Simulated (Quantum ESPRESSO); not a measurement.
# In2Te2, 1 layer: a series in biaxial strain, part 4 of 7

Aim: how the results for In2Te2, 1 layer change with biaxial strain.

Quantum ESPRESSO 7.5; plane-wave DFT, PBE, GBRV ultrasoft pseudopotentials.

So far. Step 2 (Relaxing cell and ions of the reference):  The last row is no step: it is a fresh SCF in the final cell with a new plane-wave basis, +1 meV from the row before. Step 3 (Relaxing the ions, -4 %): The relaxation lowers the energy by 13 meV an atom.

## 6. Bands along a path, -4 %

Bands along a path place the edges.

m0.bands.in reads:

```
&control
  prefix = 'm0.bands'
  outdir = './out'
  pseudo_dir = './pseudo'
  calculation = 'bands'
/
&system
  ibrav = 0
  nat = 4
  ntyp = 2
  ecutwfc = 40
  ecutrho = 200
  occupations = 'smearing'
  smearing = 'fd'
  degauss = 0.002
  nbnd = 25
/
&electrons
  conv_thr = 1e-07
  mixing_beta = 0.4
  electron_maxstep = 120
  mixing_mode = 'plain'
/
ATOMIC_SPECIES
  Te  127.6000  te_pbe_v1.uspp.F.UPF
  In  114.8180  in_pbe_v1.4.uspp.F.UPF
CELL_PARAMETERS angstrom
  4.20171493536000 0.00000000000000 0.00000000000000
  -2.10085746816000 3.63879187392000 0.00000000000000
  0.00000000000000 0.00000000000000 20.29933350300000
ATOMIC_POSITIONS crystal
  Te  0.333333333300 0.666666666700 0.357843597100
  In  0.000000000000 0.000000000000 0.430838735200
  In  0.000000000000 0.000000000000 0.569161264800
  Te  0.333333333300 0.666666666700 0.642156402900
K_POINTS crystal_b
4
  0.0000000000 0.0000000000 0.0000000000 12
  0.5000000000 0.0000000000 0.0000000000 12
  0.3333333333 0.3333333333 0.0000000000 12
  0.0000000000 0.0000000000 0.0000000000 1
```

On the command line:

```console
$ cp -r out/m0.scf.save out/m0.bands.save
$ cp out/m0.scf.xml out/m0.bands.xml
$ OMP_NUM_THREADS=1 mpirun -n 8 pw.x -nk 8 -in m0.bands.in > m0.bands.out
```

The log of the run:

```text
[banner, memory and clock lines left out]
Program PWSCF v.7.5 starts

          URL

     Atomic positions and unit cell read from directory:
     ./out/m0.bands.save/

     Message from routine setup:
     using ibrav=0 with symmetry is DISCOURAGED, use correct ibrav instead

     G-vector sticks info

     bravais-lattice index     =            0
     lattice parameter (alat)  =       7.9401  a.u.
     unit-cell volume          =    2094.4123 (a.u.)^3
     number of atoms/cell      =            4
     number of atomic types    =            2
     number of electrons       =        38.00
     number of Kohn-Sham states=           25
     kinetic-energy cutoff     =      40.0000  Ry
     charge density cutoff     =     200.0000  Ry
     Exchange-correlation=  SLA  PW   PBX  PBC
                           (   1   4   3   4   0   0   0)

     celldm(1)=   7.940090  celldm(2)=   0.000000  celldm(3)=   0.000000
     celldm(4)=   0.000000  celldm(5)=   0.000000  celldm(6)=   0.000000

     crystal axes: (cart. coord. in units of alat)
               a(1) = (   1.000000   0.000000   0.000000 )
               a(2) = (  -0.500000   0.866025   0.000000 )
               a(3) = (   0.000000   0.000000   4.831202 )

     reciprocal axes: (cart. coord. in units 2 pi/alat)
               b(1) = (  1.000000  0.577350 -0.000000 )
               b(2) = (  0.000000  1.154701  0.000000 )
               b(3) = (  0.000000 -0.000000  0.206988 )

     PseudoPot. # 1 for Te read from file:
     ./pseudo/te_pbe_v1.uspp.F.UPF
     Pseudo is Ultrasoft + core correction, Zval =  6.0
     Generated by new atomic code, or converted to UPF format
     Using radial grid of  891 points,  5 beta functions with:
                l(1) =   0
                l(2) =   0
                l(3) =   1
                l(4) =   1
                l(5) =   2
     Q(r) pseudized with  6 coefficients,  rinner =    1.800   1.800   1.800
                                                       1.800   1.800

     PseudoPot. # 2 for In read from file:
     ./pseudo/in_pbe_v1.4.uspp.F.UPF
     Pseudo is Ultrasoft + core correction, Zval = 13.0
     Generated by new atomic code, or converted to UPF format
     Using radial grid of  889 points,  6 beta functions with:
                l(1) =   0
                l(2) =   0
                l(3) =   1
                l(4) =   1
                l(5) =   2
                l(6) =   2
     Q(r) pseudized with  6 coefficients,  rinner =    1.400   1.400   1.400
                                                       1.400   1.400

     atomic species   valence    mass     pseudopotential
     Te                6.00   127.60000     Te( 1.00)
     In               13.00   114.81800     In( 1.00)

     12 Sym. Ops. (no inversion) found

   Cartesian axes

     site n.     atom                  positions (alat units)
         1        Te     tau(   1) = (  -0.0000000   0.5773503   1.7288147  )
         2        In     tau(   2) = (   0.0000000   0.0000000   2.0814689  )
         3        In     tau(   3) = (   0.0000000   0.0000000   2.7497330  )
         4        Te     tau(   4) = (  -0.0000000   0.5773503   3.1023873  )

     number of k points=    37  Fermi-Dirac smearing, width (Ry)=  0.0020
                       cart. coord. in units 2pi/alat
        k(    1) = (   0.0000000   0.0000000   0.0000000), wk =   0.0540541
        k(    2) = (   0.0416667   0.0240563   0.0000000), wk =   0.0540541
        k(    3) = (   0.0833333   0.0481125   0.0000000), wk =   0.0540541
        k(    4) = (   0.1250000   0.0721688   0.0000000), wk =   0.0540541
        k(    5) = (   0.1666667   0.0962250   0.0000000), wk =   0.0540541
        k(    6) = (   0.2083333   0.1202813   0.0000000), wk =   0.0540541
        k(    7) = (   0.2500000   0.1443376   0.0000000), wk =   0.0540541
        k(    8) = (   0.2916667   0.1683938   0.0000000), wk =   0.0540541
        k(    9) = (   0.3333333   0.1924501   0.0000000), wk =   0.0540541
        k(   10) = (   0.3750000   0.2165064   0.0000000), wk =   0.0540541
        k(   11) = (   0.4166667   0.2405626   0.0000000), wk =   0.0540541
        k(   12) = (   0.4583333   0.2646189   0.0000000), wk =   0.0540541
        k(   13) = (   0.5000000   0.2886751   0.0000000), wk =   0.0540541
        k(   14) = (   0.4861111   0.3127314   0.0000000), wk =   0.0540541
        k(   15) = (   0.4722222   0.3367877   0.0000000), wk =   0.0540541
        k(   16) = (   0.4583333   0.3608439   0.0000000), wk =   0.0540541
        k(   17) = (   0.4444444   0.3849002   0.0000000), wk =   0.0540541
        k(   18) = (   0.4305556   0.4089564   0.0000000), wk =   0.0540541
        k(   19) = (   0.4166667   0.4330127   0.0000000), wk =   0.0540541
        k(   20) = (   0.4027778   0.4570690   0.0000000), wk =   0.0540541
        k(   21) = (   0.3888889   0.4811252   0.0000000), wk =   0.0540541
        k(   22) = (   0.3750000   0.5051815   0.0000000), wk =   0.0540541
        k(   23) = (   0.3611111   0.5292377   0.0000000), wk =   0.0540541
        k(   24) = (   0.3472222   0.5532940   0.0000000), wk =   0.0540541
        k(   25) = (   0.3333333   0.5773503   0.0000000), wk =   0.0540541
        k(   26) = (   0.3055556   0.5292377   0.0000000), wk =   0.0540541
        k(   27) = (   0.2777778   0.4811252   0.0000000), wk =   0.0540541
        k(   28) = (   0.2500000   0.4330127   0.0000000), wk =   0.0540541
        k(   29) = (   0.2222222   0.3849002   0.0000000), wk =   0.0540541
        k(   30) = (   0.1944444   0.3367877   0.0000000), wk =   0.0540541
        k(   31) = (   0.1666667   0.2886751   0.0000000), wk =   0.0540541
        k(   32) = (   0.1388889   0.2405626   0.0000000), wk =   0.0540541
        k(   33) = (   0.1111111   0.1924501   0.0000000), wk =   0.0540541
        k(   34) = (   0.0833333   0.1443376   0.0000000), wk =   0.0540541
        k(   35) = (   0.0555556   0.0962250   0.0000000), wk =   0.0540541
        k(   36) = (   0.0277778   0.0481125   0.0000000), wk =   0.0540541
        k(   37) = (   0.0000000   0.0000000   0.0000000), wk =   0.0540541

     Dense  grid:    99839 G-vectors     FFT dimensions: (  36,  36, 180)

     Smooth grid:    71363 G-vectors     FFT dimensions: (  32,  32, 160)

     The potential is recalculated from file :
     ./out/m0.bands.save/charge-density

     negative rho (up, down):  9.060E-05 0.000E+00
     Starting wfcs are   26 randomized atomic wfcs

     Band Structure Calculation
     Davidson diagonalization with overlap

     ethr =  2.63E-10,  avg # of iterations = 47.0

     End of band structure calculation

          k = 0.0000 0.0000 0.0000 (  8771 PWs)   bands (ev):

   -14.7550 -14.5926 -14.5926 -14.5118 -14.5118 -14.5036 -14.5036 -14.3500
[...]
-14.7387 -14.6933 -14.5954 -14.5833 -14.5266 -14.4685 -14.4596 -14.3936
   -14.3565 -14.1954 -10.6077 -10.5405  -6.0271  -5.1504  -3.1809  -2.1579
    -1.7181  -1.5306  -1.5185   1.1535   1.5971   3.1449   3.1916   3.9425
     5.4051

          k = 0.4583 0.2646 0.0000 (  8958 PWs)   bands (ev):

   -14.7382 -14.6979 -14.5957 -14.5876 -14.5274 -14.4661 -14.4572 -14.3951
   -14.3569 -14.1933 -10.5284 -10.4669  -6.1166  -5.2933  -3.1222  -2.1020
    -1.7641  -1.6843  -1.5613   1.0426   1.6211   3.0463   3.1199   3.9245
     5.3867

          k = 0.5000 0.2887 0.0000 (  8982 PWs)   bands (ev):

   -14.7381 -14.6995 -14.5959 -14.5891 -14.5277 -14.4652 -14.4566 -14.3956
   -14.3570 -14.1926 -10.5004 -10.4410  -6.1497  -5.3428  -3.0934  -2.0811
    -1.7796  -1.7443  -1.5757   1.0034   1.6324   3.0118   3.0951   3.9181
     5.3761

          k = 0.4861 0.3127 0.0000 (  8974 PWs)   bands (ev):

   -14.7380 -14.6994 -14.5961 -14.5890 -14.5274 -14.4655 -14.4568 -14.3954
   -14.3572 -14.1925 -10.4978 -10.4386  -6.1477  -5.3401  -3.0918  -2.0862
    -1.8124  -1.7402  -1.6042   1.0282   1.6569   3.0288   3.1229   3.8807
     5.3944

          k = 0.4722 0.3368 0.0000 (  8960 PWs)   bands (ev):

   -14.7376 -14.6994 -14.5969 -14.5888 -14.5266 -14.4661 -14.4573 -14.3947
   -14.3576 -14.1924 -10.4901 -10.4314  -6.1417  -5.3321  -3.0877  -2.1066
    -1.8958  -1.7370  -1.6777   1.0956   1.7206   3.0810   3.2050   3.7842
     5.4420

          k = 0.4583 0.3608 0.0000 (  8956 PWs)   bands (ev):

   -14.7369 -14.6995 -14.5981 -14.5885 -14.5253 -14.4673 -14.4584 -14.3936
   -14.3584 -14.1922 -10.4777 -10.4197  -6.1323  -5.3192  -3.0836  -2.1591
    -2.0133  -1.7628  -1.7359   1.1890   1.7984   3.1676   3.3369   3.6678
     5.4078

          k = 0.4444 0.3849 0.0000 (  8982 PWs)   bands (ev):

   -14.7361 -14.6996 -14.5997 -14.5881 -14.5235 -14.4691 -14.4598 -14.3922
   -14.3597 -14.1920 -10.4611 -10.4041  -6.1201  -5.3023  -3.0846  -2.2637
    -2.1444  -1.8208  -1.7370   1.2913   1.8599   3.2575   3.5058   3.6002
     5.2156

          k = 0.4306 0.4090 0.0000 (  8970 PWs)   bands (ev):

   -14.7351 -14.6997 -14.6015 -14.5877 -14.5213 -14.4711 -14.4611 -14.3905
   -14.3611 -14.1917 -10.4411 -10.3853  -6.1060  -5.2825  -3.0987  -2.4136
    -2.2659  -1.8422  -1.7418   1.3902   1.8827   3.2609   3.6836   3.6936
     5.0674

          k = 0.4167 0.4330 0.0000 (  8964 PWs)   bands (ev):

   -14.7340 -14.7000 -14.6035 -14.5873 -14.5188 -14.4733 -14.4625 -14.3885
   -14.3628 -14.1913 -10.4186 -10.3642  -6.0915  -5.2614  -3.1353  -2.5822
    -2.3558  -1.8409  -1.7522   1.4792   1.8605   3.2119   3.8175   3.9129
     5.0176

          k = 0.4028 0.4571 0.0000 (  8958 PWs)   bands (ev):

   -14.7329 -14.7003 -14.6054 -14.5870 -14.5162 -14.4758 -14.4638 -14.3865
   -14.3646 -14.1910 -10.3949 -10.3420  -6.0777  -5.2409  -3.1979  -2.7481
    -2.4007  -1.8283  -1.7705   1.5550   1.8026   3.1752   3.8539   4.1716
     5.1164

          k = 0.3889 0.4811 0.0000 (  8966 PWs)   bands (ev):

   -14.7319 -14.7006 -14.6072 -14.5869 -14.5136 -14.4782 -14.4650 -14.3844
   -14.3666 -14.1907 -10.3714 -10.3202  -6.0661  -5.2230  -3.2775  -2.8977
    -2.4019  -1.8108  -1.7988   1.6164   1.7265   3.1603   3.8044   4.4237
     5.3445

          k = 0.3750 0.5052 0.0000 (  8976 PWs)   bands (ev):

   -14.7310 -14.7011 -14.6087 -14.5869 -14.5111 -14.4805 -14.4658 -14.3823
   -14.3687 -14.1904 -10.3499 -10.3001  -6.0578  -5.2095  -3.3578  -3.0213
    -2.3706  -1.8384  -1.7924   1.6499   1.6624   3.1616   3.7229   4.6353
     5.6348

          k = 0.3611 0.5292 0.0000 (  8984 PWs)   bands (ev):

   -14.7304 -14.7015 -14.6097 -14.5870 -14.5090 -14.4823 -14.4664 -14.3802
   -14.3709 -14.1902 -10.3321 -10.2836  -6.0532  -5.2015  -3.4243  -3.1126
    -2.3197  -1.8880  -1.7762   1.5866   1.6927   3.1711   3.6479   4.7837
     5.9245

          k = 0.3472 0.5533 0.0000 (  8994 PWs)   bands (ev):

   -14.7300 -14.7018 -14.6104 -14.5871 -14.5077 -14.4836 -14.4667 -14.3782
   -14.3730 -14.1900 -10.3200 -10.2725  -6.0517  -5.1985  -3.4676  -3.1678
    -2.2647  -1.9400  -1.7648   1.5454   1.7083   3.1814   3.5983   4.8641
     6.1495

          k = 0.3333 0.5774 0.0000 (  9006 PWs)   bands (ev):

   -14.7298 -14.7020 -14.6106 -14.5872 -14.5072 -14.4841 -14.4668 -14.3771
   -14.3742 -14.1899 -10.3156 -10.2684  -6.0517  -5.1983  -3.4826  -3.1860
    -2.2358  -1.9676  -1.7605   1.5312   1.7124   3.1861   3.5814   4.8870
     6.2342

          k = 0.3056 0.5292 0.0000 (  8986 PWs)   bands (ev):

   -14.7304 -14.7012 -14.6098 -14.5867 -14.5087 -14.4828 -14.4666 -14.3798
   -14.3712 -14.1903 -10.3364 -10.2876  -6.0456  -5.1896  -3.4230  -3.1191
    -2.3552  -1.8521  -1.7808   1.5870   1.7084   3.1594   3.6432   4.8320
     6.0243

          k = 0.2778 0.4811 0.0000 (  8958 PWs)   bands (ev):

   -14.7320 -14.6984 -14.6077 -14.5847 -14.5118 -14.4807 -14.4665 -14.3829
   -14.3674 -14.1915 -10.4040 -10.3499  -6.0126  -5.1380  -3.2543  -2.9397
    -2.5667  -1.8450  -1.6405   1.7270   1.7399   3.0759   3.7992   4.7320
     5.6518

          k = 0.2500 0.4330 0.0000 (  8958 PWs)   bands (ev):

   -14.7343 -14.6931 -14.6049 -14.5806 -14.5148 -14.4797 -14.4673 -14.3850
   -14.3640 -14.1940 -10.5185 -10.4562  -5.9418  -5.0163  -3.0003  -2.7644
    -2.6802  -1.9467  -1.4144   1.7941   1.9536   2.9679   3.9990   4.6216
     5.2541

          k = 0.2222 0.3849 0.0000 (  8960 PWs)   bands (ev):

   -14.7370 -14.6851 -14.6018 -14.5740 -14.5170 -14.4805 -14.4693 -14.3856
   -14.3611 -14.1979 -10.6711 -10.5989  -5.8446  -4.8188  -2.9090  -2.6723
    -2.3679  -2.0652  -1.2015   1.9050   2.1651   2.9137   4.1949   4.5008
     4.8794

          k = 0.1944 0.3368 0.0000 (  8976 PWs)   bands (ev):

   -14.7399 -14.6742 -14.5989 -14.5650 -14.5182 -14.4834 -14.4728 -14.3845
   -14.3585 -14.2031 -10.8470 -10.7649  -5.7508  -4.5606  -2.9354  -2.3128
    -2.1700  -2.0247  -1.0223   2.0331   2.2928   3.0028   4.3383   4.3777
     4.5786

          k = 0.1667 0.2887 0.0000 (  8952 PWs)   bands (ev):

   -14.7429 -14.6608 -14.5964 -14.5540 -14.5184 -14.4878 -14.4775 -14.3813
   -14.3562 -14.2093 -11.0303 -10.9397  -5.6928  -4.2771  -2.8222  -2.2164
    -1.9333  -1.6749  -0.8924   2.1418   2.3570   3.1962   4.2361   4.2675
     4.5756

          k = 0.1389 0.2406 0.0000 (  8950 PWs)   bands (ev):

   -14.7460 -14.6457 -14.5946 -14.5420 -14.5176 -14.4933 -14.4832 -14.3764
   -14.3543 -14.2164 -11.2068 -11.1095  -5.6844  -4.0237  -2.5604  -2.1513
    -1.5610  -1.3398  -0.8163   2.1918   2.4495   3.3461   4.0840   4.1853
     4.7149

          k = 0.1111 0.1925 0.0000 (  8936 PWs)   bands (ev):

   -14.7488 -14.6301 -14.5935 -14.5300 -14.5163 -14.4990 -14.4893 -14.3702
   -14.3528 -14.2235 -11.3653 -11.2630  -5.7152  -3.8549  -2.1735  -1.9277
    -1.2241  -1.0424  -0.7862   2.1478   2.6129   3.3492   4.0466   4.1084
     4.6933

          k = 0.0833 0.1443 0.0000 (  8908 PWs)   bands (ev):

   -14.7514 -14.6153 -14.5929 -14.5192 -14.5148 -14.5042 -14.4950 -14.3633
   -14.3517 -14.2303 -11.4969 -11.3913  -5.7637  -3.7783  -1.7054  -1.5547
    -0.9488  -0.8017  -0.7847   1.9918   2.8297   3.2120   3.9617   4.1320
     4.5192

          k = 0.0556 0.0962 0.0000 (  8878 PWs)   bands (ev):

   -14.7534 -14.6034 -14.5927 -14.5133 -14.5108 -14.5084 -14.4996 -14.3568
   -14.3509 -14.2359 -11.5954 -11.4876  -5.8108  -3.7579  -1.2214  -1.1023
    -0.7980  -0.7431  -0.6288   1.7365   2.7781   3.2517   3.7869   4.2680
     4.3953

          k = 0.0278 0.0481 0.0000 (  8834 PWs)   bands (ev):

   -14.7547 -14.5955 -14.5926 -14.5123 -14.5110 -14.5054 -14.5026 -14.3520
   -14.3503 -14.2397 -11.6562 -11.5473  -5.8437  -3.7584  -0.8889  -0.7270
    -0.6837  -0.6288  -0.5264   1.4487   2.4513   3.5130   3.6750   4.3012
     4.3102

          k = 0.0000 0.0000 0.0000 (  8771 PWs)   bands (ev):

   -14.7550 -14.5926 -14.5926 -14.5118 -14.5118 -14.5036 -14.5036 -14.3500
   -14.3500 -14.2410 -11.6768 -11.5675  -5.8554  -3.7605  -0.8564  -0.5904
    -0.5904  -0.4928  -0.4928   1.3024   2.2915   3.6392   3.6392   4.2743
     4.2822

     XML data file, pseudopotentials, collected wavefunctions

                                        0.00s GPU  (     267 calls)
```

Wall time 17 s (8 MPI ranks of Arm Neoverse V1, shared host); peak memory 0.83 GiB; 2.3 min of CPU time.

Band numbers count within the set of bands kept for display. Electronic bands along the path, in eV, zero at the highest filled level of the SCF mesh; v1 is the highest filled band, c1 the lowest empty one:

| point | v4 | v3 | v2 | v1 | c1 | c2 | c3 | c4 |
| --- | --- | --- | --- | --- | --- | --- | --- | --- |
| Γ | -0.10 | -0.10 | 0.00 | 0.00 | 1.80 | 2.78 | 4.13 | 4.13 |
| halfway | -1.77 | -0.78 | -0.61 | -0.38 | 2.37 | 2.39 | 4.18 | 4.34 |
| M | -1.59 | -1.29 | -1.25 | -1.08 | 1.50 | 2.13 | 3.50 | 3.59 |
| halfway | -2.09 | -1.86 | -1.35 | -1.26 | 1.97 | 2.35 | 3.70 | 4.31 |
| K | -2.69 | -1.74 | -1.47 | -1.27 | 2.02 | 2.21 | 3.68 | 4.07 |
| halfway | -1.72 | -1.44 | -1.18 | -0.40 | 2.63 | 2.85 | 3.69 | 4.73 |
| Γ | -0.10 | -0.10 | 0.00 | 0.00 | 1.80 | 2.78 | 4.13 | 4.13 |

Along this path the valence top lies at Γ and the conduction bottom at M.

[end of part 4 of 7]

[Logs are printed without paths, hosts, clocks, repeated set-up lines and the standing remarks that a program may print on its own settings, such as how far it seeks lower states.]

[Hosts, paths, dates, database ids (printed as entryN), source tags and the programs' standing remarks are cut or masked in the printed files.]

[Maps of the electrostatic potential energy from the unnamed code leave out the sawtooth potential of an applied field or a dipole correction, so their vacuum need not be flat; planar profiles and work functions include it.]
